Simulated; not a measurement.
# W2CF2 MXene monolayer in a perpendicular field

What dipole does a perpendicular field induce in the W2CF2 MXene monolayer? A positive field points along +c.

Main program and level: unnamed code; plane-wave DFT, PBE-D3(BJ), built-in PAW, in the first sound run; inputs show where later runs differ.

**1. Set-up**

The cell holds 5 atoms: 2 F, 2 W and 1 C. Cell: a = 3.125 Å, b = 3.125 Å, c = 22.318 Å, α = 90.0°, β = 90.0°, γ = 120.0°. Vacuum lies along c.

As a file:

```cif
data_structure
_symmetry_space_group_name_H-M 'P 1'
_symmetry_Int_Tables_number 1
_cell_length_a 3.1254
_cell_length_b 3.1254
_cell_length_c 22.3176
_cell_angle_alpha 90.000
_cell_angle_beta 90.000
_cell_angle_gamma 120.000
_cell_volume 188.80
loop_
_atom_site_label
_atom_site_type_symbol
_atom_site_fract_x
_atom_site_fract_y
_atom_site_fract_z
_atom_site_occupancy
F1 F 0.33333 0.66667 0.40327 1
W2 W 0.66667 0.33333 0.44474 1
C3 C 0.00000 0.00000 0.50000 1
W4 W 0.33333 0.66667 0.55526 1
F5 F 0.66667 0.33333 0.59673 1
```

**2. Relaxation**

The starting cell is a guess, so the in-plane lattice and the atoms are relaxed first, with the slab cut off from its images along the normal. The program lengthens the vector along the normal by itself, so c and the volume that it reports differ from the typed ones.

input.yaml reads:

```yaml
crystal:
  lattice:
    - [3.125408, 0.0, 0.0]
    - [-1.562704, 2.7066827252, 0.0]
    - [0.0, 0.0, 22.3175949258]
  atoms:
    - { symbol: F, position: [0.3333333333, 0.6666666667, 0.4032692604] }
    - { symbol: W, position: [0.6666666667, 0.3333333333, 0.4447430275] }
    - { symbol: C, position: [0.0, 0.0, 0.5] }
    - { symbol: W, position: [0.3333333333, 0.6666666667, 0.5552569725] }
    - { symbol: F, position: [0.6666666667, 0.3333333333, 0.5967307396] }
  periodic: [true, true, false]
kpoints:
  mp_grid: { grid: [12, 12, 1] }
hamiltonian:
  xc: pbe
  dispersion: d3bj
scf:
  occupations: { method: fermi_dirac, width: 0.05 }
  convergence: { dr2_threshold: 1.0e-09 }
relax:
  f_tol: 0.004
  max_steps: 90
  cell: {}
output:
  write_potential: true
  write_density: true
  volumetric_format: npy
```

Started as:

```sh
$ dft run input.yaml --threads 4 --pin off --max-ram 6144MiB --backend cpu --events-out ev --progress --plain --runs-dir out
```

Numbers of over 12 decimals in the logs are rounded to 6 here.

What it wrote:

```text
Warning: crystal.periodic: the lattice vector that does not repeat stood 0.000° off the slab's normal, 22.318 Å along it as the deck builds it. The run solves the slab on a vector along the normal, 32.435 Å long, with every atom where it was (on the deck's vector they left 18.00 Å outside them, and the widest stretch free of ions among them is 1.23 Å). A fractional position that the run reports is one of the run's ce [...]
Warning: relax.cell: scf.convergence.dr2_threshold = 1e-9 eV is looser than the 2.43910143635e-10 eV advised for a relaxation that steers and ends on the stress (1e-10 eV for each atom of the cell: 5, times the square of relax.cell.stress_2d_tol = 0.05 N/m over 14.3 Å (the atoms' height at the walk's start and 5 Å past either face), 3.492e-2 GPa, over a crystal's default 0.05). What an SCF threshold leaves in a stress goes as its square root, and in the free energy as the threshold itself, and one threshold admits the most on a small cell: [figures from the program's tests cut] Set scf.convergence.dr2_threshold to 2.43910143635e-10 eV or tighter. [rest of the remark cut]
crystal.periodic: the lattice vector that does not repeat stood 0.000° off the slab's normal, 22.318 Å along it as the deck builds it. The run solves the slab on a vector along the normal, 32.435 Å long, with every atom where it was (on the deck's vector they left 18.00 Å outside them, and the widest stretch free of ions among them is 1.23 Å). A fractional position that the run reports is one of the run's cell, which [...]
Engine: dft, aarch64-unknown-linux-gnu
Pseudopotentials: kind: paw
Pseudopotential: F, paw, valence charge 7, recommended cutoff 420 eV (normal), F.paw
Pseudopotential: W, paw, valence charge 14, recommended cutoff 420 eV (normal), W.paw
Pseudopotential: C, paw, valence charge 4, recommended cutoff 420 eV (normal), C.paw
Functional definition: PBE
  parameter kappa = 0.804
  parameter beta = 0.066725
  exchange = pbe_x(kappa = kappa, mu = beta*pi^2/3)
  correlation = pbe_c(beta = beta)
Crystal: 5 atoms, lattice volume = 274.385 Å³
Basis set: ecut = 420 eV, 5305 PW (Γ), exchange–correlation on 48×48×450 points (8 copies of the dense FFT grid, shifted against one another)
Bands: 28, of which v1, the nominal top of the filled ones, is band 23 counted from 1 (22 counted from 0)
Symmetry: 12 space group operations
Space group: P-3m1 (ITA 164), of the structure as read, at distance tolerance 6.5e-5 Å
k-points: 19 of 144
Non-local potential: F, projectors of the file, l = 0: 2, l = 1: 2, l = 2: 1
Non-local potential: W, projectors of the file, l = 0: 3, l = 1: 2, l = 2: 2, l = 3: 1
Non-local potential: C, projectors of the file, l = 0: 2, l = 1: 2, l = 2: 1
PAW form: soft (Blöchl's): semilocal exchange-correlation on the pseudo side does not see the compensation charge
PAW one-centre angular grid: F, 110 points (default); XC on 64 Gauss nodes
PAW one-centre angular grid: W, 590 points (default); XC on 64 Gauss nodes
PAW one-centre angular grid: C, 110 points (default); XC on 64 Gauss nodes
Initial density: superposition of atomic densities (neutral atoms: chi_scale 0, normalization atom), corrected by the library's trained network
Initial wavefunctions: pseudopotential atomic-orbital guess
Functional: x = pbe(κ = 0.804, μ = 0.219515), c = pbe(β = 0.066725)
SCF iter   1: F=—  HF=-22632.659604 eV  |F-HF|=—  |Δ(HF+E_count)|=         —  Δρ=6.67e-3  dr2=3.53e-1  ethr=1.77e-3  ⟨swp⟩=12.6  Hψ=3988  notcnv=0
preconditioner: auto → LDOS  [metal: Δε(μ)=0.001 eV  Ē_g=8.708 eV  σ=0.050 eV  W_gap=0.00  n_scr=20 (ndim 8)  ℏωp=11.4 eV  f_vac=0.774  D(μ)=5.24/eV (n_scr^D=18)  β→1.0]
SCF iter   2: F=—  HF=-22632.606270 eV  |F-HF|=—  |Δ(HF+E_count)|=   5.33e-2  Δρ=4.36e-3  dr2=6.89e-2  ethr=7.67e-4  ⟨swp⟩=3.5  Hψ=1235  notcnv=0
SCF iter   3: F=—  HF=-22632.596592 eV  |F-HF|=—  |Δ(HF+E_count)|=   9.68e-3  Δρ=1.52e-3  dr2=2.41e-2  ethr=1.50e-4  ⟨swp⟩=3.7  Hψ=1331  notcnv=0
SCF iter   4: F=—  HF=-22632.595290 eV  |F-HF|=—  |Δ(HF+E_count)|=   1.30e-3  Δρ=9.54e-4  dr2=4.10e-3  ethr=5.24e-5  ⟨swp⟩=2.7  Hψ=832  notcnv=0
SCF iter   5: F=—  HF=-22632.594770 eV  |F-HF|=—  |Δ(HF+E_count)|=   5.20e-4  Δρ=2.39e-4  dr2=1.48e-4  ethr=8.92e-6  ⟨swp⟩=3.6  Hψ=1077  notcnv=0
SCF iter   6: F=—  HF=-22632.594846 eV  |F-HF|=—  |Δ(HF+E_count)|=   7.58e-5  Δρ=7.17e-5  dr2=1.69e-5  ethr=3.21e-7  ⟨swp⟩=3.8  Hψ=1312  notcnv=0
SCF iter   7: F=—  HF=-22632.594852 eV  |F-HF|=—  |Δ(HF+E_count)|=   6.13e-6  Δρ=2.35e-5  dr2=2.07e-6  ethr=3.68e-8  ⟨swp⟩=3.6  Hψ=1281  notcnv=0
SCF iter   8: F=—  HF=-22632.594673 eV  |F-HF|=—  |Δ(HF+E_count)|=   1.79e-4  Δρ=6.86e-6  dr2=1.77e-7  ethr=4.50e-9  ⟨swp⟩=3.9  Hψ=1140  notcnv=0
SCF iter   9: F=—  HF=-22632.594674 eV  |F-HF|=—  |Δ(HF+E_count)|=   4.37e-7  Δρ=1.78e-6  dr2=1.95e-8  ethr=3.85e-10  ⟨swp⟩=3.3  Hψ=1133  notcnv=0
SCF iter  10: F=—  HF=-22632.594674 eV  |F-HF|=—  |Δ(HF+E_count)|=   1.04e-7  Δρ=6.87e-7  dr2=1.74e-9  ethr=4.25e-11  ⟨swp⟩=4.1  Hψ=1253  notcnv=0
SCF iter  11: F=-22632.594674 eV  HF=-22632.594674 eV  |F-HF|=3.31e-10  |Δ(HF+E_count)|=  4.84e-10  Δρ=2.66e-7  dr2=2.75e-10  ethr=2.17e-12  ⟨swp⟩=13.9  Hψ=4984  notcnv=0
SCF 1 converged in 11 iterations: F = -22632.594674 eV  dr2 = 2.75e-10
  greatest PAW one-centre occupation: 0.999 electrons in one spin orbital (limit 2), on the W atom at site 3 (counted from 0), in its partial waves of l = 0
relax step   1: F+E_penalty+E_count = -22632.59467392 eV  Δ(F+E_penalty+E_count) = +0.000e0 eV  max|allowed force component| = 7.477e0 eV/Å  Δτ_max = 0.0000 Å  P = +18.640 N/m  Ω = 274.385 Å³  fix = [c, alpha, beta]  reactions: c +0.000 N/m  (11 SCF iters, accepted)
Crystal: 5 atoms, lattice volume = 278.060 Å³
Basis set: ecut = 420 eV, 5389 PW (Γ), exchange–correlation on 48×48×450 points (8 copies of the dense FFT grid, shifted against one another)
Initial density: handed on by an earlier stage of this run
Initial wavefunctions: those handed on with the density
iter 1 solved again at ethr=1.35e-3 eV; its pass at ethr=3.10e-3 eV (dr2=6.19e-1 eV) is discarded
SCF iter   1: F=—  HF=-22635.905203 eV  |F-HF|=—  |Δ(HF+E_count)|=         —  Δρ=1.67e-2  dr2=6.23e-1  ethr=1.35e-3  ⟨swp⟩=1.7  Hψ=4344  notcnv=0
preconditioner: auto → LDOS  [metal: Δε(μ)=0.056 eV  Ē_g=8.570 eV  σ=0.050 eV  W_gap=0.26  n_scr=20 (ndim 8)  ℏωp=11.4 eV  f_vac=0.781  D(μ)=4.15/eV (n_scr^D=16)  β→1.0]
SCF iter   2: F=—  HF=-22635.763705 eV  |F-HF|=—  |Δ(HF+E_count)|=   1.41e-1  Δρ=4.84e-3  dr2=6.30e-2  ethr=1.35e-3  ⟨swp⟩=3.6  Hψ=1240  notcnv=0
[...]
SCF 3 converged in 9 iterations: F = -22635.910668 eV  dr2 = 7.81e-10
relax step   3: F+E_penalty+E_count = -22635.91066840 eV  Δ(F+E_penalty+E_count) = -1.553e-1 eV  max|allowed force component| = 5.636e0 eV/Å  Δτ_max = 0.1946 Å  P = +19.594 N/m  Ω = 283.670 Å³  energy of the carried Pulay correction = -6.064e-3 eV  fix = [c, alpha, beta]  reactions: c +0.000 N/m  (9 SCF iters, accepted)
[... from here on, the SCF cycles and remarks between the steps are left out ...]
relax step   4: F+E_penalty+E_count = -22636.56098810 eV  Δ(F+E_penalty+E_count) = -6.503e-1 eV  max|allowed force component| = 6.531e-1 eV/Å  Δτ_max = 0.0899 Å  P = +3.949 N/m  Ω = 294.777 Å³  energy of the carried Pulay correction = -1.306e-2 eV  fix = [c, alpha, beta]  reactions: c +0.000 N/m  (9 SCF iters, accepted)
relax step   5: F+E_penalty+E_count = -22636.59569924 eV  Δ(F+E_penalty+E_count) = -3.471e-2 eV  max|allowed force component| = 8.195e-2 eV/Å  Δτ_max = 0.0326 Å  P = +0.360 N/m  Ω = 302.276 Å³  energy of the carried Pulay correction = -1.763e-2 eV  fix = [c, alpha, beta]  reactions: c +0.000 N/m  (8 SCF iters, accepted)
relax step   6: F+E_penalty+E_count = -22636.59632106 eV  Δ(F+E_penalty+E_count) = -6.218e-4 eV  max|allowed force component| = 4.507e-2 eV/Å  Δτ_max = 0.0050 Å  P = +0.191 N/m  Ω = 302.317 Å³  energy of the carried Pulay correction = -1.765e-2 eV  fix = [c, alpha, beta]  reactions: c +0.000 N/m  (7 SCF iters, accepted)
relax step   7: F+E_penalty+E_count = -22636.59655193 eV  Δ(F+E_penalty+E_count) = -2.309e-4 eV  max|allowed force component| = 4.258e-4 eV/Å  Δτ_max = 0.0058 Å  P = +0.015 N/m  Ω = 302.374 Å³  energy of the carried Pulay correction = -1.769e-2 eV  fix = [c, alpha, beta]  reactions: c +0.000 N/m  (7 SCF iters, accepted)
relax step   8: F+E_penalty+E_count = -22636.63602660 eV  Δ(F+E_penalty+E_count) = -3.947e-2 eV  max|allowed force component| = 1.727e-3 eV/Å  Δτ_max = 0.0000 Å  P = +0.876 N/m  Ω = 302.374 Å³  fix = [c, alpha, beta]  reactions: c +0.000 N/m  stress off target by 8.76e-1 N/m on what of the cell is left free  SCF on the basis re-selected at this cell (its energy is not comparable with the rows above)  (6 SCF iters)
relax step   9: F+E_penalty+E_count = -22636.63635265 eV  Δ(F+E_penalty+E_count) = -3.261e-4 eV  max|allowed force component| = 2.348e-2 eV/Å  Δτ_max = 0.0054 Å  P = +0.077 N/m  Ω = 303.936 Å³  energy of the carried Pulay correction = -1.055e-3 eV  fix = [c, alpha, beta]  reactions: c +0.000 N/m  (7 SCF iters, accepted)
relax step  10: F+E_penalty+E_count = -22636.63630138 eV  Δ(F+E_penalty+E_count) = +5.126e-5 eV  max|allowed force component| = 3.417e-3 eV/Å  Δτ_max = 0.0003 Å  P = +0.004 N/m  Ω = 304.033 Å³  energy of the carried Pulay correction = -1.122e-3 eV  fix = [c, alpha, beta]  reactions: c +0.000 N/m  (6 SCF iters, accepted)
iter 1 solved again at ethr=5.27e-8 eV; its pass at ethr=3.10e-3 eV (dr2=2.42e-5 eV) is discarded
SCF iter   1: F=—  HF=-22636.637328 eV  |F-HF|=—  |Δ(HF+E_count)|=         —  Δρ=3.08e-5  dr2=2.85e-7  ethr=5.27e-8  ⟨swp⟩=7.9  Hψ=7051  notcnv=0
preconditioner: auto → LDOS  [insulator: Δε(μ)=0.212 eV  Ē_g=7.894 eV  σ=0.050 eV  W_gap=0.78  n_scr=20 (ndim 8)  ℏωp=10.9 eV  f_vac=0.784  D(μ)=0.72/eV (n_scr^D=6)  ε∞_Penn≈2.9  β→1.0]
SCF iter   2: F=—  HF=-22636.637448 eV  |F-HF|=—  |Δ(HF+E_count)|=   1.20e-4  Δρ=1.52e-5  dr2=3.96e-7  ethr=6.20e-10  ⟨swp⟩=4.5  Hψ=1594  notcnv=0
SCF iter   3: F=—  HF=-22636.637440 eV  |F-HF|=—  |Δ(HF+E_count)|=   8.01e-6  Δρ=6.55e-6  dr2=8.51e-8  ethr=6.20e-10  ⟨swp⟩=3.4  Hψ=1048  notcnv=0
SCF iter   4: F=—  HF=-22636.637446 eV  |F-HF|=—  |Δ(HF+E_count)|=   6.39e-6  Δρ=1.79e-6  dr2=5.76e-9  ethr=1.85e-10  ⟨swp⟩=3.1  Hψ=938  notcnv=0
SCF iter   5: F=-22636.637448 eV  HF=-22636.637448 eV  |F-HF|=2.89e-7  |Δ(HF+E_count)|=   1.24e-6  Δρ=2.25e-7  dr2=8.30e-11  ethr=2.17e-12  ⟨swp⟩=16.0  Hψ=5899  notcnv=0
SCF 11 converged in 5 iterations: F = -22636.637448 eV  dr2 = 8.30e-11
relax step  11: F+E_penalty+E_count = -22636.63744785 eV  Δ(F+E_penalty+E_count) = -1.146e-3 eV  max|allowed force component| = 3.339e-3 eV/Å  Δτ_max = 0.0000 Å  P = +0.012 N/m  Ω = 304.033 Å³  fix = [c, alpha, beta]  reactions: c +0.000 N/m  stress off target by 1.25e-2 N/m on what of the cell is left free  SCF on the basis re-selected at this cell (its energy is not comparable with the rows above)  (5 SCF iters)
basis re-selected at this cell: Δ(F+E_penalty+E_count) = -1.146e-3 eV, ΔP = +0.008 N/m vs the last step (what re-selecting the basis moved, of the pressure what is left beyond the Pulay correction that the steps carried, after the strain that the cell walked since its last selection, with what the two solves' SCF thresholds leave and, on support functions, any second-order correction that the steps lacked; it is no m [...]
WARN: The output density's exchange-correlation potential varies sharply where the density is thin. Do not read a vacuum level from v_tot or v_xc, or from such a field of the output density. On a cell that repeats whose density bears no net charge and no dipole along the vacuum's axis use v_es (v_loc + v_h of the components); under efield.dipole_correction with no amplitude use v_es + v_field, which holds any externa [...]
SCF converged after 5 iterations
Free energy (F): -22636.637448 eV
Harris-Foulkes:  -22636.637448 eV  (|F-HF|=2.89e-7)
Internal energy: -22636.630421 eV  (E = F + TS)
E sigma→0 (E₀):  -22636.633935 eV
Entropy (-TS):   -0.007027 eV (-1.405 meV/atom)
Fermi energy:    -4.310235 eV
--- Per-component energies (eV) ---
  E_band       = -1239.762108
  E_kinetic    = 1407.512169
  E_local      = -132600.532309  (includes V_loc(G=0)·N_el)
  E_nonlocal   = 177.805961
  E_hartree    = 65453.063637
  E_xc         = -741.133663
  E_vxc        = -741.196246  (∫ρ·V_xc dr)
  E_paw        = -17625.777990  (= ΣΔE_a)
  E_vpaw       = -389.483388  (= ΣTr[D̂ρ^β])
  E_aug_tail   = 0.003944  (compensation charges beyond the density's cutoff)
  E_ewald      = 61293.413415
  E_disp       = -0.985586  (pairwise vdW)
  E_smearing   = -0.007027  (= −TS)
  E_closure    = 0.000000  (closes the sum)
  Σ components = -22636.637448   (vs F -22636.637448, Δ=0.00e0)
--- Forces (eV/Å), atoms counted from 1 ---
  atom   1  F      0.00000000    -0.00000000     0.00027322
  atom   2  W     -0.00000000     0.00000000    -0.00333895
  atom   3  C      0.00000000     0.00000000     0.00000000
  atom   4  W      0.00000000    -0.00000000     0.00333895
  atom   5  F     -0.00000000     0.00000000    -0.00027322
  max |Σ_I F_I| component: 2.31e-18 eV/Å
--- 2D stress c σ (N/m, compression-positive) ---
        0.012465      -0.000000       0.000000
       -0.000000       0.012465      -0.000000
        0.000000      -0.000000       0.000000
  P = ½ c Tr σ = 0.0125 N/m
--- Band table (eV; the first three rows and the last of 19) ---
  k-point 0: bands = [... 19 lower, -9.7287, -7.7324, -7.7324, -4.8204, -4.4775, -3.4100, -3.4100, -2.4921, ... 1 higher]
  k-point 1: bands = [... 19 lower, -9.7019, -7.7918, -7.5846, -4.7712, -4.1894, -3.5901, -3.4096, -2.9303, ... 1 higher]
  k-point 2: bands = [... 19 lower, -9.6541, -7.9442, -7.1936, -4.8398, -3.9659, -3.3819, -3.3168, -3.2284, ... 1 higher]
  k-point 18: bands = [... 19 lower, -9.2726, -6.6258, -6.3964, -6.3964, -3.1494, -3.1494, -2.0408, -1.4518, ... 1 higher]
  the weakly bound empty levels are not read free of the cell's end (no_gap_told)
--- Relaxed structure (9 steps of the walk, 9 accepted, 2 SCFs on fresh bases) ---
  F+E_penalty+E_count = -22636.63744785 eV   max|allowed force component| = 3.339e-3 eV/Å   (the final SCF, on the basis selected at the relaxed cell)
  cell:  # Å, volume = 304.0328 Å³
    - [3.289930, 0, 0]
    - [-1.644965, 2.849163, 0]
    - [0, 0, 32.435190]
  atoms:
    - { symbol: F, position: [0.333333, 0.666667, 0.273681] }
    - { symbol: W, position: [0.666667, 0.333333, 0.315463] }
    - { symbol: C, position: [0, 0, 0.344034] }
    - { symbol: W, position: [0.333333, 0.666667, 0.372605] }
    - { symbol: F, position: [0.666667, 0.333333, 0.414386] }
```

Wall time 36 s (4 threads of Arm Neoverse V2, shared host); peak memory 0.68 GiB.

Relaxation path:

```
step  energy less that of the first step (eV)  largest force component (eV/Å)  volume (Å³)
   1                                   0.0000                          7.4774       274.39
   2                                  -3.1607                          4.4009       278.06
   3                                  -3.3160                          5.6356       283.67
   4                                  -3.9663                          0.6531       294.78
   5                                  -4.0010                          0.0820       302.28
   6                                  -4.0016                          0.0451       302.32
   7                                  -4.0019                          0.0004       302.37
  8*                                  -4.0414                          0.0017       302.37
   9                                  -4.0417                          0.0235       303.94
  10                                  -4.0416                          0.0034       304.03
 11*                                  -4.0428                          0.0033       304.03
```

Relaxation steps marked * repeat the geometry before them on a plane-wave basis chosen anew for their cell, so energy and pressure can jump there.

Forces are held to the 12 operations that the run works with; a distortion that breaks them can't arise in this run.

```
cell as run  before  after  change
      a (Å)   3.125  3.290  +5.3 %
      b (Å)   3.125  3.290  +5.3 %
```

The atoms that moved most (Å, along periodic axes as changes of fractional coordinates times the final cell, across vacuum about the mean position):

```
atom     dx     dy      dz  length
  W2  0.000  0.000   0.306   0.306
  W4  0.000  0.000  -0.306   0.306
  F1  0.000  0.000  -0.123   0.123
  F5  0.000  0.000   0.123   0.123
```

The relaxed structure:

```cif
data_structure
_symmetry_space_group_name_H-M 'P 1'
_symmetry_Int_Tables_number 1
_cell_length_a 3.2899
_cell_length_b 3.2899
_cell_length_c 32.4352
_cell_angle_alpha 90.000
_cell_angle_beta 90.000
_cell_angle_gamma 120.000
_cell_volume 304.03
loop_
_atom_site_label
_atom_site_type_symbol
_atom_site_fract_x
_atom_site_fract_y
_atom_site_fract_z
_atom_site_occupancy
F1 F 0.33333 0.66667 0.27368 1
W2 W 0.66667 0.33333 0.31546 1
C3 C 0.00000 0.00000 0.34403 1
W4 W 0.33333 0.66667 0.37260 1
F5 F 0.66667 0.33333 0.41439 1
```

Numbers from this step:

* energy at zero smearing: -22636.6339 eV

The lattice constant a goes from 3.125 to 3.290 Å.

[end of part 1 of 4]

[Logs are printed without paths, hosts, clocks, repeated set-up lines and the standing remarks that a program may print on its own settings, such as how far it seeks lower states.]

[Hosts, paths, dates, database ids (printed as entryN), source tags and the programs' standing remarks are cut or masked in the printed files.]

[Maps of the electrostatic potential energy from the program leave out the sawtooth potential of an applied field or a dipole correction, so their vacuum need not be flat; planar profiles and work functions include it.]
